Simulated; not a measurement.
# AlN/LiF: band offsets and transmission through a thin layer, part 3 of 3

Is the second crystal in AlN/LiF a barrier for electrons, for holes, or both? The lead is AlN rock salt(001) and the layer set into it LiF rock salt(001), on a common net of side 2.878 Å (+0.0 % and +0.0 % against typed lattice constants near PBE's). Layer spacings come from each crystal relaxed along the normal on that net, and the joins take the mean spacing. The first steps treat the bulk crystals alone. r2SCAN has lattice constants of its own, so the true strain differs.

r2SCAN DFT, plane waves, PAW files (the session's first sound run).

So far. Step 11 (Aligning the bands): The valence offset is -6.37 eV. Inside the windows the averaged potential varies by 4.0e-4 eV at most, within the program's limit of 0.03 eV. By hand: the valence edge lies +6.769 eV from the mean potential in the first crystal and -1.335 eV in the second, and the means differ by +1.732 eV across the join, so the offset is (-1.335) − (+6.769) + (+1.732) = -6.372 eV. Step 13 (Relaxation): The largest force component on a free atom ends at 9.9e-4 eV/Å.

The structure was built from a prototype and need not be the compound's stable phase.

## (14) T(E) with relaxed joins, stack AlN 9 / LiF 8, barrier thickness 15.77 Å

This step: r2SCAN DFT, plane waves, PAW files; ballistic transmission by layer matching, the first crystal as both leads.

T(E) again on the relaxed positions.

Input file input.yaml:

```yaml
crystal:
  lattice:
    - [2.878, 0.0, 0.0]
    - [0.0, 2.878, 0.0]
    - [1.439, 1.439, 33.8155139917]
  atoms:
    - { symbol: "N", position: [0.0001678477, 0.0001678477, -0.0003346141] }
    - { symbol: Al, position: [0.4995501897, 0.4995501897, 0.0009008193] }
    - { symbol: "N", position: [0.4703303006, 0.4703303006, 0.0593393987] }
    - { symbol: Al, position: [-0.0296696994, -0.0296696994, 0.0593393987] }
    - { symbol: "N", position: [-0.0593393987, -0.0593393987, 0.1186787975] }
    - { symbol: Al, position: [0.4406606013, 0.4406606013, 0.1186787975] }
    - { symbol: "N", position: [0.4109909019, 0.4109909019, 0.1780181962] }
    - { symbol: Al, position: [-0.0890090981, -0.0890090981, 0.1780181962] }
    - { symbol: "N", position: [-0.1186787975, -0.1186787975, 0.2373575949] }
    - { symbol: Al, position: [0.3813212025, 0.3813212025, 0.2373575949] }
    - { symbol: "N", position: [0.3516515032, 0.3516515032, 0.2966969937] }
    - { symbol: Al, position: [-0.1483484968, -0.1483484968, 0.2966969937] }
    - { symbol: "N", position: [-0.1780181962, -0.1780181962, 0.3560363924] }
    - { symbol: Al, position: [0.3219818038, 0.3219818038, 0.3560363924] }
    - { symbol: "N", position: [0.2923121044, 0.2923121044, 0.4153757911] }
    - { symbol: Al, position: [-0.2076878956, -0.2076878956, 0.4153757911] }
    - { symbol: "N", position: [-0.2375254426, -0.2375254426, 0.4750498039] }
    - { symbol: Al, position: [0.2630922154, 0.2630922154, 0.4738143706] }
    - { symbol: F, position: [0.2321628823, 0.2321628823, 0.5356691879] }
    - { symbol: Li, position: [-0.2673642934, -0.2673642934, 0.5347257225] }
    - { symbol: F, position: [-0.296624777, -0.296624777, 0.5932455358] }
    - { symbol: Li, position: [0.2032663386, 0.2032663386, 0.5934653901] }
    - { symbol: F, position: [0.1745284283, 0.1745284283, 0.6509458636] }
    - { symbol: Li, position: [-0.3254501619, -0.3254501619, 0.650900822] }
    - { symbol: F, position: [-0.3542708266, -0.3542708266, 0.7085441716] }
    - { symbol: Li, position: [0.1457236002, 0.1457236002, 0.7085537116] }
    - { symbol: F, position: [0.1169132317, 0.1169132317, 0.7661710183] }
    - { symbol: Li, position: [-0.3830811951, -0.3830811951, 0.7661614783] }
    - { symbol: F, position: [-0.4118860232, -0.4118860232, 0.8237693263] }
    - { symbol: Li, position: [0.088092567, 0.088092567, 0.8238143679] }
    - { symbol: F, position: [0.0592671821, 0.0592671821, 0.881469654] }
    - { symbol: Li, position: [-0.4406239335, -0.4406239335, 0.8812497997] }
    - { symbol: F, position: [-0.4695204772, -0.4695204772, 0.9390460019] }
    - { symbol: Li, position: [0.0300066984, 0.0300066984, 0.9399894673] }
kpoints:
  mp_grid: { grid: [8, 8, 1] }
scf:
  occupations: { method: fixed }
  max_iter: 120
hamiltonian:
  xc: r2scan
output:
  eigenvalues: true
  dos: null
  transmission:
    leads: [[8, 10]]
    kpoints: [[0.0, 0.0]]
    e_range: [-1.5, 7.3]
    de: 0.11
  write_potential: true
  write_density: true
  volumetric_format: npy
checkpoint:
  write: relaxed.run
  compress: false
  write_wavefunctions: false
```

Run with:

```bash
$ dft run input.yaml --threads 4 --pin off --max-ram 10240MiB --backend cpu --events-out ev --progress --plain --runs-dir out
```

Elapsed: 31 s, on 4 threads of Arm Neoverse V2, shared host; peak memory 2 GiB.

This step gave:

| Item | Value |
| --- | --- |
| gap on the k-mesh | 5.047 eV |

One spin. Transmission, mean over the listed wavevectors against energy, zero at the highest filled level on the SCF mesh:

| energy (eV) | transmission, mean over the listed wavevectors |
| --- | --- |
| -1.5000 | 1.4e-15 |
| -1.2800 | 4.3e-15 |
| -0.9500 | 1.2e-14 |
| -0.7300 | 1.9e-14 |
| -0.5100 | 2.6e-14 |
| -0.2900 | 2.6e-14 |
| 0.0400 | 1.6e-22 |
| 0.2600 | 0 |
| 0.4800 | 0 |
| 0.7000 | 0 |
| 1.0300 | 0 |
| 1.2500 | 0 |
| 1.4700 | 0 |
| 1.8000 | 0 |
| 2.0200 | 0 |
| 2.2400 | 0 |
| 2.4600 | 0 |
| 2.7900 | 0 |
| 3.0100 | 0 |
| 3.2300 | 0 |
| 3.4500 | 0 |
| 3.7800 | 0 |
| 4.0000 | 0 |
| 4.2200 | 0 |
| 4.5500 | 0 |
| 4.7700 | 0 |
| 4.9900 | 0 |
| 5.2100 | 0 |
| 5.5400 | 0.00894 |
| 5.7600 | 0.190 |
| 5.9800 | 0.0489 |
| 6.2000 | 0.768 |
| 6.5300 | 0.336 |
| 6.7500 | 0.998 |
| 6.9700 | 0.536 |
| 7.3000 | 0.442 |

At the listed wavevectors the lead's channels close after +0.04 eV and open again at +5.43 eV (grid energies). At +5.63 eV, 0.2 eV over the upper of these grid energies, the mean transmission is 0.072, and at -0.16 eV it is 1.8e-14. In the worse lead the potential repeats within 0.1 meV, which the program lets pass.

## (15) Band offsets on the relaxed joins

This step: Band offsets by the line-up of averaged potentials, r2SCAN DFT, plane waves, PAW files.

The spacings at the joins set the interface dipole, so the alignment is repeated on the relaxed stack.

Input file align.yaml:

```yaml
offset:
  left: { bulk: { run: AlN.run }, window: [6.512, 10.525], period: 2.0066 }
  right: { bulk: { run: LiF.run }, window: [23.466, 27.405], period: 1.9695 }
  interface: { run: relaxed.run, axis: 3 }
```

Run with:

```bash
$ dft align-bands align.yaml -- --threads 4 --pin off
```

It took 0.07 s on 4 threads.

This step gave:

- valence-band offset: -5.330 eV
- conduction-band offset: -0.5910 eV
- line-up of the mean potentials: 2.774 eV
- climb of the potential across the left window: 3.88e-5 eV
- climb of the potential across the right window: 0.006817 eV

The valence offset is -5.33 eV. The program warns that the averaged potential varies by up to 0.12 eV inside a window, over its limit of 0.03 eV, so these middles are not quite bulk-like. By hand: the valence edge lies +6.769 eV from the mean potential in the first crystal and -1.335 eV in the second, and the means differ by +2.774 eV across the join, so the offset is (-1.335) − (+6.769) + (+2.774) = -5.330 eV.

## (16) A check of the settings

This step: r2SCAN DFT, plane waves, PAW files; ballistic transmission by layer matching, the first crystal as both leads; changed: scf.n_extra_bands = 16, scf.convergence.dr2_threshold = 1e-05, scf.initial_density.chi_scale = 0.0.

System of this step: AlN (9) / LiF (2). The cell holds 22 atoms: 9 N, 9 Al, 2 F and 2 Li. Its edges and angles: a = 2.878 Å, b = 2.878 Å, c = 22.092 Å, α = 86.3°, β = 86.3°, γ = 90.0°. Regions: 0: AlN, 18 atoms (9 N and 9 Al); 1: LiF, 4 atoms (2 F and 2 Li). The structure's axis is c.

This run repeats an earlier one, its twin (the barrier run, AlN 9 / LiF 2), with three settings changed (scf.n_extra_bands, scf.convergence.dr2_threshold, scf.initial_density.chi_scale; files written aside). It is meant to test whether the numerical route changes the result or only the time. Where the input is shown as a difference, that is against the step before, not the twin.

Input file input.yaml:

```yaml
crystal:
  lattice:
    - [2.878, 0.0, 0.0]
    - [0.0, 2.878, 0.0]
    - [1.439, 1.439, 21.9983763076]
  atoms:
    - { symbol: "N", position: [0.0, 0.0, 0.0] }
    - { symbol: Al, position: [0.5, 0.5, 0.0] }
    - { symbol: "N", position: [0.4543922642, 0.4543922642, 0.0912154715] }
    - { symbol: Al, position: [-0.0456077358, -0.0456077358, 0.0912154715] }
    - { symbol: "N", position: [-0.0912154715, -0.0912154715, 0.1824309431] }
    - { symbol: Al, position: [0.4087845285, 0.4087845285, 0.1824309431] }
    - { symbol: "N", position: [0.3631767927, 0.3631767927, 0.2736464146] }
    - { symbol: Al, position: [-0.1368232073, -0.1368232073, 0.2736464146] }
    - { symbol: "N", position: [-0.1824309431, -0.1824309431, 0.3648618862] }
    - { symbol: Al, position: [0.3175690569, 0.3175690569, 0.3648618862] }
    - { symbol: "N", position: [0.2719613211, 0.2719613211, 0.4560773577] }
    - { symbol: Al, position: [-0.2280386789, -0.2280386789, 0.4560773577] }
    - { symbol: "N", position: [-0.2736464146, -0.2736464146, 0.5472928293] }
    - { symbol: Al, position: [0.2263535854, 0.2263535854, 0.5472928293] }
    - { symbol: "N", position: [0.1807458496, 0.1807458496, 0.6385083008] }
    - { symbol: Al, position: [-0.3192541504, -0.3192541504, 0.6385083008] }
    - { symbol: "N", position: [-0.3648618862, -0.3648618862, 0.7297237724] }
    - { symbol: Al, position: [0.1351381138, 0.1351381138, 0.7297237724] }
    - { symbol: F, position: [0.0899516514, 0.0899516514, 0.8200966971] }
    - { symbol: Li, position: [-0.4100483486, -0.4100483486, 0.8200966971] }
    - { symbol: F, position: [-0.4548135376, -0.4548135376, 0.9096270752] }
    - { symbol: Li, position: [0.0451864624, 0.0451864624, 0.9096270752] }
kpoints:
  mp_grid: { grid: [8, 8, 1] }
scf:
  occupations: { method: fixed }
  max_iter: 120
  n_extra_bands: 16
  convergence: { dr2_threshold: 1.0e-05 }
  initial_density: { chi_scale: 0.0 }
hamiltonian:
  xc: r2scan
output:
  eigenvalues: true
  transmission:
    leads: [[8, 10]]
    kpoints: [[0.0, 0.0]]
    e_range: [-1.5, 7.3]
    de: 0.11
  write_potential: true
  write_density: true
  volumetric_format: npy
```

Run with:

```bash
$ dft run input.yaml --threads 4 --pin off --max-ram 10240MiB --backend cpu --events-out ev --progress --plain --runs-dir out
```

Wall time 13 s (4 threads); peak memory 1.1 GiB.

This number moved little. The mean transmission between -1.50 and +7.30 eV is 0.113 against 0.113 in the twin: no change within 1 %.

Side by side:

| quantity | this run | sound run | difference |
| --- | --- | --- | --- |
| free energy (eV) | -10389.08 | -10389.08 | 1.4e-6 |
| Fermi energy (eV) | 10.133 | 10.133 | -3.6e-4 |
| gap on the k-mesh (eV) | 4.8475 | 4.8470 | 5.6e-4 |

## (17) A check of the settings

This step: r2SCAN DFT, plane waves, PAW files; ballistic transmission by layer matching, the first crystal as both leads; changed: scf.occupations.method = "fermi_dirac", scf.occupations.width = 0.001, basis.ecutwfc = "22.0 Ry".

This run repeats an earlier one, its twin (the barrier run, AlN 9 / LiF 2), with three settings changed (scf.occupations.method, scf.occupations.width, basis.ecutwfc; files written aside). It is meant to test how much rests on the smearing and whether the cutoff is converged. Where the input is shown as a difference, that is against the step before, not the twin.

input.yaml, as its differences from that of step 16:

```diff
@@ -31,7 +31,4 @@
 scf:
-  occupations: { method: fixed }
+  occupations: { method: fermi_dirac, width: 0.001 }
   max_iter: 120
-  n_extra_bands: 16
-  convergence: { dr2_threshold: 1.0e-05 }
-  initial_density: { chi_scale: 0.0 }
 hamiltonian:
@@ -48 +45,3 @@
   volumetric_format: npy
+basis:
+  ecutwfc: "22.0 Ry"
```

The job ended after 7.2 s (4 threads; peak memory 0.68 GiB).

Residual by cycle:

cycle, log10 residual and a bar from the least value:
```
        1       -0.8 ##############################
        2       -1.0 #############################
        3       -2.0 #########################
        4       -3.1 ####################
        5       -4.5 ##############
        6       -5.2 ###########
        7       -6.7 ####
        8       -7.8
```

The run finished with changed settings (scf.occupations.method = "fermi_dirac", scf.occupations.width = 0.001 and basis.ecutwfc = "22.0 Ry"); it serves as a test.

Side by side:

```
                              quantity   this run  sound run  difference
                      free energy (eV)  -10385.27  -10389.08        3.81
                     Fermi energy (eV)     12.551     10.133        2.42
potential step in the lower lead (meV)        0.2        0.1         0.1
```

One result that differs is the potential step in the lower lead, 0.2 meV against 0.1 meV.

## (18) What came out

```yaml
valence_band_offset_barrier_less_lead: -6.37 eV
conduction_band_offset_barrier_less_lead: -1.63 eV
valence_band_offset_relaxed_joins: -5.33 eV
conduction_band_offset_relaxed_joins: -0.591 eV
```

What this shows: On joins as laid the valence offset is -6.37 eV and the conduction offset -1.63 eV. The gaps are staggered (type II): the layer blocks holes and collects electrons. Relaxing the joins moves the cell's gap from 3.90 to 5.05 eV. The offsets join the lowest edges, whatever their valley, so carriers of one wavevector can meet a higher barrier. On relaxed joins the offsets are -5.33 and -0.59 eV, of the same type. r2SCAN still narrows gaps, if less than LDA and GGA do, and that error enters the offsets. The transmission is the mean over the listed wavevectors alone, without spin-orbit coupling.

[Logs are printed without paths, hosts, clocks, repeated set-up lines and the standing remarks that a program may print on its own settings, such as how far it seeks lower states.]

[Hosts, paths, dates, database ids (printed as entryN), source tags and the programs' standing remarks are cut or masked in the printed files.]
